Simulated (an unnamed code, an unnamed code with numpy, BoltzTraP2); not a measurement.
## MgPbS2 (invented, started as CuAu-ordered zincblende): electron mobility, acoustic against temperature, fitted and tested on a withheld row

System: MgPbS2 (invented, started as CuAu-ordered zincblende), 1 Mg, 1 Pb and 2 S in the cell, space group P-4m2. Cell as run: a = 4.183, b = 4.183, c = 6.238 Å, angles 90.0, 90.0, 90.0°, 4 atoms. From the study “What limits the mobility in MgPbS2 (invented, started as CuAu-ordered zincblende)”.

Method: DFT LDA, scalar-relativistic, plane waves, PAW (unnamed code). Settings shared by all rows: cutoff 420 eV. The relaxation-time mobilities include in-scattering, computed again from the inputs after a first pass without it. The continuum model cannot tell whether a carrier traps itself on a few atoms, as holes do in many halides and oxides. Two models stand side by side: the polaron model dresses the carrier and counts polar modes alone, while the relaxation-time model keeps the bare mass and adds acoustic and impurity scattering, so their mobilities need not agree. Hellwarth's formula also reads low where kT is well under the phonon energy, by about 3kT/2ħω. These are closed-form models on parabolic, isotropic bands, good for trends.

Models at n = N_ionised = 1e16 cm^-3; no intervalley or optical deformation scattering.

The table, with one value held back:

```csv
temperature (K),"electron mobility, acoustic (cm²/Vs)"
100,8320
150,4530
200,2940
300,?
400,1040
500,744
700,449
```

Q: Choose a law, fit it, and give the withheld electron mobility, acoustic (temperature = 300 K).

**Law.** Phonon-limited mobilities often follow a power of the temperature over a limited range, a straight line of ln μ against ln T. Only rows from 200 K up are used. In symbols, ln μ = c0 + c1 ln T, with electron mobility, acoustic in cm²/Vs.

**Fit.** Least squares on 4 rows: the means are 6.01388 for ln T and 6.91305 for ln μ; the sums about the means are Sxx = 0.841449 and Sxy = -1.26214. So c1 = Sxy/Sxx = -1.5 and c0 = 6.91305 − c1 × 6.01388 = 15.934.

```csv
temperature (K),ln T,ln μ,computed,fit,computed − fit
200,5.2983,7.9862,2940,2941.1,-1.1
400,5.9915,6.9470,1040,1039.8,0.2
500,6.2146,6.6120,744,744.0,0.0
700,6.5511,6.1070,449,449.1,-0.1
```

The exponent is c1 = -1.5, so μ goes as T^-1.5 over this range. This recovers the T^(−3/2) law that the deformation-potential formula has built in.

**Prediction.** At temperature = 300 K, ln T = 5.7038, the fit gives ln μ = 7.3783, so the law predicts 1600.9 cm²/Vs. The computed value is 1600 cm²/Vs, 0.9 below the prediction (0.1 % of it). The row lies between fitted rows, so this is an interpolation.

Measured cost of this study's runs, whether or not they are used above (LDA, MgPbS2, 4 atoms), all on 2 threads of Intel Xeon Platinum 8488C (Sapphire Rapids), shared host:

| program | run | k-mesh | cutoff | dense mesh | runs | wall time |
| --- | --- | --- | --- | --- | --- | --- |
| unnamed code | SCF | 4×4×4 | 420 eV | – | 1 | 1.3 s |
| unnamed code | cell relaxation | 6×6×4 | 420 eV | – | 1 | 12 s |
| unnamed code | cell relaxation | 6×6×6 | 420 eV | – | 2 | 9.9 to 15 s each |
| unnamed code | SCF, dense-mesh levels and bands, from a saved state | 6×6×6 | 420 eV | 14×14×10 | 1 | 19 s |
| unnamed code | SCF and states at listed k-points, from a saved state | 6×6×6 | 420 eV | – | 1 | 19 s |
| BoltzTraP2 | BoltzTraP2 interpolation and integration | – | – | 14×14×10 | 1 | 4 s |
| unnamed code | relaxation of atoms and states at listed k-points | 6×6×4 | 420 eV | – | 6 | 7.3 to 18 s each |
| unnamed code | DFPT phonons | 6×6×6 | 420 eV | – | 1 | 99 s |

[Launcher and loader lines and one remark on files are left out of these logs.]

[Logs are printed without paths, hosts, clocks, repeated set-up lines and the standing remarks that a program may print on its own settings, such as how far it seeks lower states.]

[Hosts, paths, dates, database ids (printed as entryN), source tags and the programs' standing remarks are cut or masked in the printed files.]
